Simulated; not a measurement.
# Ca on Zr(0001): change of the work function, part 2 of 5

Wanted: Δφ(θ) for Ca/Zr(0001), starting from the hcp site.

Plane-wave DFT, PBE, built-in PAW (the session's first sound run).

So far, work function, upper face (eV): step 2 (the clean slab) 4.17.

## Step 3: Adsorbate added, k-mesh 4×4×1, coverage 0.111 ML

System of this step: Ca/Zr(0001). The cell holds 37 atoms: 36 Zr and 1 Ca. Cell: a = 9.690 Å, b = 9.690 Å, c = 28.859 Å, α = 90.0°, β = 90.0°, γ = 60.0°. Vacuum lies along c.

The clean slab as it ended is repeated in the plane and the adsorbate is set on one face; the cell's size fixes the coverage, and the k-mesh shrinks with it to keep the sampling density about even. Adsorbate and upper layers relax, since the dipole depends on the height.

The input, input.yaml:

```yaml
crystal:
  lattice:
    - [9.69, 0.0, 0.0]
    - [4.845, 8.3917861626, 0.0]
    - [0.0, 0.0, 28.8591507499]
  atoms:
    - { symbol: Zr, position: [0.2222222222, 0.2222222222, 0.3118594888] }
    - { symbol: Zr, position: [0.0, 0.0, 0.401006083] }
    - { symbol: Zr, position: [0.2222222222, 0.2222222222, 0.4935757147] }
    - { symbol: Zr, position: [0.0, 0.0, 0.5779889739] }
    - { symbol: Zr, position: [0.2222222222, 0.5555555556, 0.3118594888] }
    - { symbol: Zr, position: [0.0, 0.3333333333, 0.401006083] }
    - { symbol: Zr, position: [0.2222222222, 0.5555555556, 0.4935757147] }
    - { symbol: Zr, position: [0.0, 0.3333333333, 0.5779889739] }
    - { symbol: Zr, position: [0.2222222222, 0.8888888889, 0.3118594888] }
    - { symbol: Zr, position: [0.0, 0.6666666667, 0.401006083] }
    - { symbol: Zr, position: [0.2222222222, 0.8888888889, 0.4935757147] }
    - { symbol: Zr, position: [0.0, 0.6666666667, 0.5779889739] }
    - { symbol: Zr, position: [0.5555555556, 0.2222222222, 0.3118594888] }
    - { symbol: Zr, position: [0.3333333333, 0.0, 0.401006083] }
    - { symbol: Zr, position: [0.5555555556, 0.2222222222, 0.4935757147] }
    - { symbol: Zr, position: [0.3333333333, 0.0, 0.5779889739] }
    - { symbol: Zr, position: [0.5555555556, 0.5555555556, 0.3118594888] }
    - { symbol: Zr, position: [0.3333333333, 0.3333333333, 0.401006083] }
    - { symbol: Zr, position: [0.5555555556, 0.5555555556, 0.4935757147] }
    - { symbol: Zr, position: [0.3333333333, 0.3333333333, 0.5779889739] }
    - { symbol: Zr, position: [0.5555555556, 0.8888888889, 0.3118594888] }
    - { symbol: Zr, position: [0.3333333333, 0.6666666667, 0.401006083] }
    - { symbol: Zr, position: [0.5555555556, 0.8888888889, 0.4935757147] }
    - { symbol: Zr, position: [0.3333333333, 0.6666666667, 0.5779889739] }
    - { symbol: Zr, position: [0.8888888889, 0.2222222222, 0.3118594888] }
    - { symbol: Zr, position: [0.6666666667, 0.0, 0.401006083] }
    - { symbol: Zr, position: [0.8888888889, 0.2222222222, 0.4935757147] }
    - { symbol: Zr, position: [0.6666666667, 0.0, 0.5779889739] }
    - { symbol: Zr, position: [0.8888888889, 0.5555555556, 0.3118594888] }
    - { symbol: Zr, position: [0.6666666667, 0.3333333333, 0.401006083] }
    - { symbol: Zr, position: [0.8888888889, 0.5555555556, 0.4935757147] }
    - { symbol: Zr, position: [0.6666666667, 0.3333333333, 0.5779889739] }
    - { symbol: Zr, position: [0.8888888889, 0.8888888889, 0.3118594888] }
    - { symbol: Zr, position: [0.6666666667, 0.6666666667, 0.401006083] }
    - { symbol: Zr, position: [0.8888888889, 0.8888888889, 0.4935757147] }
    - { symbol: Zr, position: [0.6666666667, 0.6666666667, 0.5779889739] }
    - { symbol: Ca, position: [0.2222222222, 0.2222222222, 0.6881405112] }
kpoints:
  mp_grid: { grid: [4, 4, 1] }
hamiltonian:
  xc: pbe
scf:
  occupations: { method: fermi_dirac, width: 0.1 }
  convergence: { dr2_threshold: 1.0e-08 }
efield:
  axis: 3
  dipole_correction: true
  ramp_position: 0.97
  ramp_width: 0.06
relax:
  f_tol: 0.02
  max_steps: 60
  constraints:
    - { sites: [0, 1, 4, 5, 8, 9, 12, 13, 16, 17, 20, 21, 24, 25, 28, 29, 32, 33] }
output:
  bader: true
  write_potential: true
  write_density: true
  volumetric_format: npy
```

Command:

```console
dft run input.yaml --threads 4 --pin off --max-ram 12288MiB --backend cpu --events-out ev --progress --plain --runs-dir out
```

Numbers of over 12 decimals in the logs are rounded to 6 here.

The log of the run:

```text
[...]
Crystal: 37 atoms, lattice volume = 2346.722 Å³
Basis set: ecut = 420 eV, 45841 PW (Γ), exchange–correlation on 144×144×400 points (8 copies of the dense FFT grid, shifted against one another)
Bands: 266, of which v1, the nominal top of the filled ones, is band 221 counted from 1 (220 counted from 0)
Symmetry: 6 space group operations
[...]
k-points: 4 of 16 (time reversal used)
[...]
SCF iter   1: F=—  HF=-152419.536037 eV  |F-HF|=—  |Δ(HF+E_count)|=         —  Δρ=4.17e-3  dr2=4.61e0  ethr=1.77e-3  p=0.598 e·Å  D=4.61e-2 V/Å  ΔV_dip=-1.33 eV  dr2_dipole=1.54e0  V_vac-E_F(+/−)=2.81/4.14 eV  ⟨swp⟩=10.8  Hψ=5464  notcnv=0
[...]
SCF iter  10: F=-152419.435217 eV  HF=-152419.435217 eV  |F-HF|=4.89e-9  |Δ(HF+E_count)|=   7.31e-8  Δρ=2.50e-7  dr2=3.35e-9  ethr=2.26e-12  p=0.640 e·Å  D=4.94e-2 V/Å  ΔV_dip=-1.42 eV  dr2_dipole=3.58e-12  V_vac-E_F(+/−)=2.76/4.18 eV  ⟨swp⟩=20.8  Hψ=13003  notcnv=0
SCF 1 converged in 10 iterations: F = -152419.435217 eV  dr2 = 3.35e-9
[...]
relax step   1: F+E_penalty+E_count = -152419.43521660 eV  Δ(F+E_penalty+E_count) = +0.000e0 eV  max|allowed force component| = 1.029e0 eV/Å  Δτ_max = 0.0000 Å  (10 SCF iters, accepted)
[...]
SCF iter   1: F=—  HF=-152419.737402 eV  |F-HF|=—  |Δ(HF+E_count)|=         —  Δρ=2.57e-3  dr2=1.03e0  ethr=1.84e-4  p=0.640 e·Å  D=4.94e-2 V/Å  ΔV_dip=-1.42 eV  dr2_dipole=9.27e-2  V_vac-E_F(+/−)=2.76/4.19 eV  ⟨swp⟩=1.5  Hψ=3333  notcnv=0
[...]
eigensolver tolerance schedule calibrated: the retry pair's looser diagonalisation under-reported the residual by θ = 0.21 (0.17/decade); ethr = c·dr2/N_el runs at the constant in force after the calibration composes with the one it found (an armed cap, an earlier calibration), c = 3.3e-2
[...]
SCF iter   2: F=—  HF=-152419.666831 eV  |F-HF|=—  |Δ(HF+E_count)|=   7.06e-2  Δρ=1.23e-3  dr2=1.85e-1  ethr=7.67e-5  p=0.629 e·Å  D=4.85e-2 V/Å  ΔV_dip=-1.40 eV  dr2_dipole=5.89e-4  V_vac-E_F(+/−)=2.79/4.19 eV  ⟨swp⟩=2.8  Hψ=1995  notcnv=0
[...]
SCF iter  10: F=-152419.651813 eV  HF=-152419.651813 eV  |F-HF|=2.91e-10  |Δ(HF+E_count)|=   1.41e-8  Δρ=1.64e-7  dr2=1.37e-9  ethr=1.00e-12  p=0.617 e·Å  D=4.76e-2 V/Å  ΔV_dip=-1.37 eV  dr2_dipole=2.51e-11  V_vac-E_F(+/−)=2.81/4.19 eV  ⟨swp⟩=10.8  Hψ=6796  notcnv=0
SCF 2 converged in 10 iterations: F = -152419.651813 eV  dr2 = 1.37e-9
relax step   2: F+E_penalty+E_count = -152419.65181264 eV  Δ(F+E_penalty+E_count) = -2.166e-1 eV  max|allowed force component| = 7.975e-1 eV/Å  Δτ_max = 0.1953 Å  (10 SCF iters, accepted)
SCF iter   1: F=—  HF=-152419.806363 eV  |F-HF|=—  |Δ(HF+E_count)|=         —  Δρ=1.85e-3  dr2=1.14e0  ethr=1.04e-3  p=0.617 e·Å  D=4.76e-2 V/Å  ΔV_dip=-1.37 eV  dr2_dipole=3.33e-1  V_vac-E_F(+/−)=2.82/4.19 eV  ⟨swp⟩=7.2  Hψ=2271  notcnv=0
[...]
SCF iter   9: F=-152419.767864 eV  HF=-152419.767864 eV  |F-HF|=1.51e-9  |Δ(HF+E_count)|=   4.74e-8  Δρ=2.70e-7  dr2=7.16e-9  ethr=2.26e-12  p=0.573 e·Å  D=4.42e-2 V/Å  ΔV_dip=-1.28 eV  dr2_dipole=1.73e-9  V_vac-E_F(+/−)=2.91/4.19 eV  ⟨swp⟩=13.5  Hψ=10610  notcnv=0
SCF 3 converged in 9 iterations: F = -152419.767864 eV  dr2 = 7.16e-9
relax step   3: F+E_penalty+E_count = -152419.76786378 eV  Δ(F+E_penalty+E_count) = -1.161e-1 eV  max|allowed force component| = 1.759e-1 eV/Å  Δτ_max = 0.1950 Å  (9 SCF iters, accepted)
[...]
relax step   4: F+E_penalty+E_count = -152419.78359709 eV  Δ(F+E_penalty+E_count) = -1.573e-2 eV  max|allowed force component| = 1.057e-1 eV/Å  Δτ_max = 0.1458 Å  (10 SCF iters, accepted)
SCF iter   1: F=—  HF=-152419.790437 eV  |F-HF|=—  |Δ(HF+E_count)|=         —  Δρ=4.69e-4  dr2=4.14e-2  ethr=8.87e-5  p=0.552 e·Å  D=4.25e-2 V/Å  ΔV_dip=-1.23 eV  dr2_dipole=2.55e-3  V_vac-E_F(+/−)=2.96/4.19 eV  ⟨swp⟩=3.8  Hψ=1781  notcnv=0
[...]
SCF iter   8: F=-152419.787084 eV  HF=-152419.787084 eV  |F-HF|=1.54e-9  |Δ(HF+E_count)|=   2.82e-8  Δρ=4.02e-7  dr2=9.27e-9  ethr=2.26e-12  p=0.560 e·Å  D=4.32e-2 V/Å  ΔV_dip=-1.25 eV  dr2_dipole=1.11e-9  V_vac-E_F(+/−)=2.94/4.19 eV  ⟨swp⟩=10.5  Hψ=8816  notcnv=0
SCF 5 converged in 8 iterations: F = -152419.787084 eV  dr2 = 9.27e-9
relax step   5: F+E_penalty+E_count = -152419.78708417 eV  Δ(F+E_penalty+E_count) = -3.487e-3 eV  max|allowed force component| = 1.791e-2 eV/Å  Δτ_max = 0.0415 Å  (8 SCF iters, accepted)
NSCF: frozen V_eff on 4 k-points
[...]
SCF converged after 8 iterations
Free energy (F): -152419.787084 eV
[...]
Internal energy: -152417.836087 eV  (E = F + TS)
E sigma→0 (E₀):  -152418.811585 eV
Entropy (-TS):   -1.950998 eV (-52.730 meV/atom)
Fermi energy:    2.939044 eV
Dipole field:    D = 0.043183 V/Å  (p = 0.560035 e·Å, saw-weighted, corrected)
Work function:   Φ+ = 2.9422 eV   Φ− = 4.1884 eV
[...]
--- Forces (eV/Å), atoms counted from 1 ---
  atom   1  Zr     0.00000000     0.00000000     0.39528876
  atom   2  Zr     0.00571400     0.00329898    -0.36796420
  atom   3  Zr    -0.00000000     0.00000000     0.00687956
  atom   4  Zr     0.01023577     0.00590962     0.00201448
  atom   5  Zr    -0.01221070    -0.01065657     0.43849174
  atom   6  Zr    -0.06386854     0.03687452    -0.51108351
  atom   7  Zr    -0.00313252    -0.00031203    -0.00253335
  atom   8  Zr     0.00249894    -0.00144276     0.00078598
  atom   9  Zr     0.00312351     0.01590307     0.43849174
  atom  10  Zr     0.00000000    -0.00659796    -0.36796420
  atom  11  Zr    -0.00129603     0.00286886    -0.00253335
  atom  12  Zr     0.00000000    -0.01181925     0.00201448
  atom  13  Zr    -0.01533421    -0.00524649     0.43849174
  atom  14  Zr     0.00000000    -0.07374903    -0.51108351
  atom  15  Zr    -0.00183649    -0.00255683    -0.00253335
  atom  16  Zr    -0.00000000     0.00288553     0.00078598
  atom  17  Zr     0.00000000     0.00000000     0.46408905
  atom  18  Zr     0.06386854     0.03687452    -0.51108351
  atom  19  Zr     0.00000000     0.00000000     0.01776576
  atom  20  Zr    -0.00249894    -0.00144276     0.00078598
  atom  21  Zr    -0.00312351     0.01590307     0.43849174
  atom  22  Zr     0.04271877    -0.02466369    -0.44133524
  atom  23  Zr     0.00129603     0.00286886    -0.00253335
  atom  24  Zr    -0.01551163     0.00895565    -0.00429915
  atom  25  Zr     0.01533421    -0.00524649     0.43849174
  atom  26  Zr    -0.00571400     0.00329898    -0.36796420
  atom  27  Zr     0.00183649    -0.00255683    -0.00253335
  atom  28  Zr    -0.01023577     0.00590962     0.00201448
  atom  29  Zr     0.01221070    -0.01065657     0.43849174
  atom  30  Zr     0.00000000     0.04932738    -0.44133524
  atom  31  Zr     0.00313252    -0.00031203    -0.00253335
  atom  32  Zr     0.00000000    -0.01791129    -0.00429915
  atom  33  Zr     0.00000000     0.00000000     0.45445872
  atom  34  Zr    -0.04271877    -0.02466369    -0.44133524
  atom  35  Zr     0.00000000     0.00000000     0.00949229
  atom  36  Zr     0.01551163     0.00895565    -0.00429915
  atom  37  Ca     0.00000000     0.00000000     0.00182610
  max |Σ_I F_I| component: 9.43e-5 eV/Å
--- Band table (eV) ---
  k-point 0: bands = [... 217 lower, 2.9863, 3.0197, 3.0278, 3.0442, 3.0442, 3.0597, 3.0741, 3.0777, ... 41 higher]
  k-point 1: bands = [... 217 lower, 2.8298, 2.8347, 2.8851, 2.9159, 2.9198, 2.9775, 3.0727, 3.1018, ... 41 higher]
  k-point 2: bands = [... 217 lower, 2.8196, 2.8399, 2.9172, 2.9468, 2.9509, 2.9761, 2.9936, 3.0077, ... 41 higher]
  k-point 3: bands = [... 217 lower, 2.7789, 2.8517, 2.8757, 2.8929, 2.9229, 2.9434, 2.9648, 2.9899, ... 41 higher]
--- Relaxed structure (5 steps of the walk, 5 accepted, 0 SCFs on fresh bases) ---
  F+E_penalty+E_count = -152419.78708417 eV   max|allowed force component| = 1.791e-2 eV/Å
  atoms:
    - { symbol: Zr, position: [0.222222, 0.222222, 0.311859] }
    - { symbol: Zr, position: [-1.1111125783211258e-11, -1.111112578321126e-11, 0.401006] }
    - { symbol: Zr, position: [0.222222, 0.222222, 0.489446] }
    - { symbol: Zr, position: [0.000819666, 0.000819666, 0.581387] }
    - { symbol: Zr, position: [0.222222, 0.555556, 0.311859] }
    - { symbol: Zr, position: [2.2222224060897133e-11, 0.333333, 0.401006] }
    - { symbol: Zr, position: [0.218158, 0.559709, 0.493203] }
    - { symbol: Zr, position: [0.00316226, 0.331752, 0.575219] }
    - { symbol: Zr, position: [0.222222, 0.888889, 0.311859] }
    - { symbol: Zr, position: [-1.1111112030448567e-11, 0.666667, 0.401006] }
    - { symbol: Zr, position: [0.218158, 0.888800, 0.493203] }
    - { symbol: Zr, position: [0.000819666, 0.665027, 0.581387] }
    - { symbol: Zr, position: [0.555556, 0.222222, 0.311859] }
    - { symbol: Zr, position: [0.333333, 2.2222210308134434e-11, 0.401006] }
    - { symbol: Zr, position: [0.559709, 0.218158, 0.493203] }
    - { symbol: Zr, position: [0.331752, 0.00316226, 0.575219] }
    - { symbol: Zr, position: [0.555556, 0.555556, 0.311859] }
    - { symbol: Zr, position: [0.333333, 0.333333, 0.401006] }
    - { symbol: Zr, position: [0.555556, 0.555556, 0.495603] }
    - { symbol: Zr, position: [0.331752, 0.331752, 0.575219] }
    - { symbol: Zr, position: [0.555556, 0.888889, 0.311859] }
    - { symbol: Zr, position: [0.333333, 0.666667, 0.401006] }
    - { symbol: Zr, position: [0.559709, 0.888800, 0.493203] }
    - { symbol: Zr, position: [0.330349, 0.668159, 0.579830] }
    - { symbol: Zr, position: [0.888889, 0.222222, 0.311859] }
    - { symbol: Zr, position: [0.666667, -1.111112578321126e-11, 0.401006] }
    - { symbol: Zr, position: [0.888800, 0.218158, 0.493203] }
    - { symbol: Zr, position: [0.665027, 0.000819666, 0.581387] }
    - { symbol: Zr, position: [0.888889, 0.555556, 0.311859] }
    - { symbol: Zr, position: [0.666667, 0.333333, 0.401006] }
    - { symbol: Zr, position: [0.888800, 0.559709, 0.493203] }
    - { symbol: Zr, position: [0.668159, 0.330349, 0.579830] }
    - { symbol: Zr, position: [0.888889, 0.888889, 0.311859] }
    - { symbol: Zr, position: [0.666667, 0.666667, 0.401006] }
    - { symbol: Zr, position: [0.888889, 0.888889, 0.494839] }
    - { symbol: Zr, position: [0.668159, 0.668159, 0.579830] }
    - { symbol: Ca, position: [0.222222, 0.222222, 0.671003] }
--- Bader charges: 37 sites ---
  site symbol  charge [e]  shift [e] shared [e]
     0     Zr     -0.0634     0.0000    -0.0634
     1     Zr      0.0547     0.0000     0.0512
     2     Zr      0.0397     0.0000     0.0377
     3     Zr     -0.0559     0.0000    -0.0610
     4     Zr     -0.0623     0.0000    -0.0623
     5     Zr      0.0842     0.0000     0.0842
     6     Zr      0.1035     0.0000     0.0925
     7     Zr     -0.3769     0.0000    -0.3773
     8     Zr     -0.0623     0.0000    -0.0623
     9     Zr      0.0547     0.0000     0.0512
    10     Zr      0.1035     0.0000     0.0926
    11     Zr     -0.0559     0.0000    -0.0610
    12     Zr     -0.0623     0.0000    -0.0623
    13     Zr      0.0842     0.0000     0.0842
    14     Zr      0.1035     0.0000     0.0926
    15     Zr     -0.3769     0.0000    -0.3773
    16     Zr     -0.0608     0.0000    -0.0714
    17     Zr      0.0842     0.0000     0.0842
    18     Zr      0.1699     0.0000     0.1694
    19     Zr     -0.3769     0.0000    -0.3772
    20     Zr     -0.0623     0.0000    -0.0623
    21     Zr      0.0538     0.0000     0.0514
    22     Zr      0.1035     0.0000     0.0925
    23     Zr     -0.1503     0.0000    -0.1503
    24     Zr     -0.0623     0.0000    -0.0623
    25     Zr      0.0547     0.0000     0.0512
    26     Zr      0.1035     0.0000     0.0926
    27     Zr     -0.0559     0.0000    -0.0610
    28     Zr     -0.0623     0.0000    -0.0623
    29     Zr      0.0537     0.0000     0.0514
    30     Zr      0.1035     0.0000     0.0926
    31     Zr     -0.1503     0.0000    -0.1503
    32     Zr     -0.0614     0.0000    -0.0710
    33     Zr      0.0537     0.0000     0.0514
    34     Zr      0.1138     0.0000     0.0961
    35     Zr     -0.1503     0.0000    -0.1503
    36     Ca      0.9266     0.0000     0.9266
  maxima off the nuclei: 7, with 0.1402 electrons
  on the straight line to a nucleus their density falls by 5.1e-6 to 4.5e-4 of itself; PAW files or a low cutoff
  can make one that falls by little (a run on other files and one at a higher cutoff tell): if they did, read the shared
  charge, to which what the maxima have on the atom's side is counted
  estimated error of the sums over rays = 5.4e-4 e
```

Elapsed: 13 min, on 4 threads of Arm Neoverse V2, shared host; peak memory 9.9 GiB; 37 min of CPU time.

Relaxation path:

```tsv
step	energy less that of the first step (eV)	largest force component (eV/Å)
1	0.0000	1.0289
2	-0.2166	0.7975
3	-0.3326	0.1759
4	-0.3484	0.1057
5	-0.3519	0.0179
```

The run keeps the 6 symmetry operations that it works with, so distortions that break them were not tested.

The atoms that moved most (Å):

```tsv
atom	dx	dy	dz	length
Ca37	0.000	0.000	-0.495	0.495
Zr3	0.000	0.000	-0.119	0.119
Zr28	-0.012	0.007	0.098	0.099
Zr12	0.000	-0.014	0.098	0.099
Zr4	0.012	0.007	0.098	0.099
Zr20	-0.023	-0.013	-0.080	0.084
Zr8	0.023	-0.013	-0.080	0.084
Zr16	0.000	0.027	-0.080	0.084
```

Final coordinates:

```cif
data_structure
_symmetry_space_group_name_H-M 'P 1'
_symmetry_Int_Tables_number 1
_cell_length_a 9.6900
_cell_length_b 9.6900
_cell_length_c 28.8592
_cell_angle_alpha 90.000
_cell_angle_beta 90.000
_cell_angle_gamma 60.000
_cell_volume 2346.72
loop_
_atom_site_label
_atom_site_type_symbol
_atom_site_fract_x
_atom_site_fract_y
_atom_site_fract_z
_atom_site_occupancy
Zr1 Zr 0.22222 0.22222 0.31186 1
Zr2 Zr 0.00000 0.00000 0.40101 1
Zr3 Zr 0.22222 0.22222 0.48945 1
Zr4 Zr 0.00082 0.00082 0.58139 1
Zr5 Zr 0.22222 0.55556 0.31186 1
Zr6 Zr 0.00000 0.33333 0.40101 1
Zr7 Zr 0.21816 0.55971 0.49320 1
Zr8 Zr 0.00316 0.33175 0.57522 1
Zr9 Zr 0.22222 0.88889 0.31186 1
Zr10 Zr 0.00000 0.66667 0.40101 1
Zr11 Zr 0.21816 0.88880 0.49320 1
Zr12 Zr 0.00082 0.66503 0.58139 1
Zr13 Zr 0.55556 0.22222 0.31186 1
Zr14 Zr 0.33333 0.00000 0.40101 1
Zr15 Zr 0.55971 0.21816 0.49320 1
Zr16 Zr 0.33175 0.00316 0.57522 1
Zr17 Zr 0.55556 0.55556 0.31186 1
Zr18 Zr 0.33333 0.33333 0.40101 1
Zr19 Zr 0.55556 0.55556 0.49560 1
Zr20 Zr 0.33175 0.33175 0.57522 1
Zr21 Zr 0.55556 0.88889 0.31186 1
Zr22 Zr 0.33333 0.66667 0.40101 1
Zr23 Zr 0.55971 0.88880 0.49320 1
Zr24 Zr 0.33035 0.66816 0.57983 1
Zr25 Zr 0.88889 0.22222 0.31186 1
Zr26 Zr 0.66667 0.00000 0.40101 1
Zr27 Zr 0.88880 0.21816 0.49320 1
Zr28 Zr 0.66503 0.00082 0.58139 1
Zr29 Zr 0.88889 0.55556 0.31186 1
Zr30 Zr 0.66667 0.33333 0.40101 1
Zr31 Zr 0.88880 0.55971 0.49320 1
Zr32 Zr 0.66816 0.33035 0.57983 1
Zr33 Zr 0.88889 0.88889 0.31186 1
Zr34 Zr 0.66667 0.66667 0.40101 1
Zr35 Zr 0.88889 0.88889 0.49484 1
Zr36 Zr 0.66816 0.66816 0.57983 1
Ca37 Ca 0.22222 0.22222 0.67100 1
```

Numbers from this step:

* energy at zero smearing: -152418.8116 eV
* work function, upper face: 2.942 eV
* work function, lower face: 4.188 eV
* dipole along the normal: 0.5600 e·Å
* step between the vacuum levels: -1.246 eV

Running mean over 2.573 Å of the planar mean; the ramp of the sawtooth is left out. The electron's electrostatic potential energy less the Fermi level by z:

```tsv
z (Å)	electron's electrostatic potential energy less the Fermi level (eV)
4	4.18
5	4.16
6	3.92
7	2.13
8	-5.12
9	-8.44
10	-8.32
11	-8.29
12	-8.17
13	-7.68
14	-8.26
15	-8.88
16	-8.86
17	-8.14
18	-3.18
19	1.68
20	2.23
21	2.68
22	2.90
23	2.94
24	2.94
25	2.94
```

The relaxation took 5 steps and lowered the energy by 0.35 eV; the largest force on the free atoms ends at 0.018 eV/Å.

The covered face has 2.94 eV, -1.22 eV against the clean one; the bare back face has moved by +0.01 eV, a measure of how thin the slab is.

(Part 2 of 5 ends here.)

[Logs are printed without paths, hosts, clocks, repeated set-up lines and the standing remarks that a program may print on its own settings, such as how far it seeks lower states.]

[Hosts, paths, dates, database ids (printed as entryN), source tags and the programs' standing remarks are cut or masked in the printed files.]

[Maps of the electrostatic potential energy from the program leave out the sawtooth potential of an applied field or a dipole correction, so their vacuum need not be flat; planar profiles and work functions include it.]
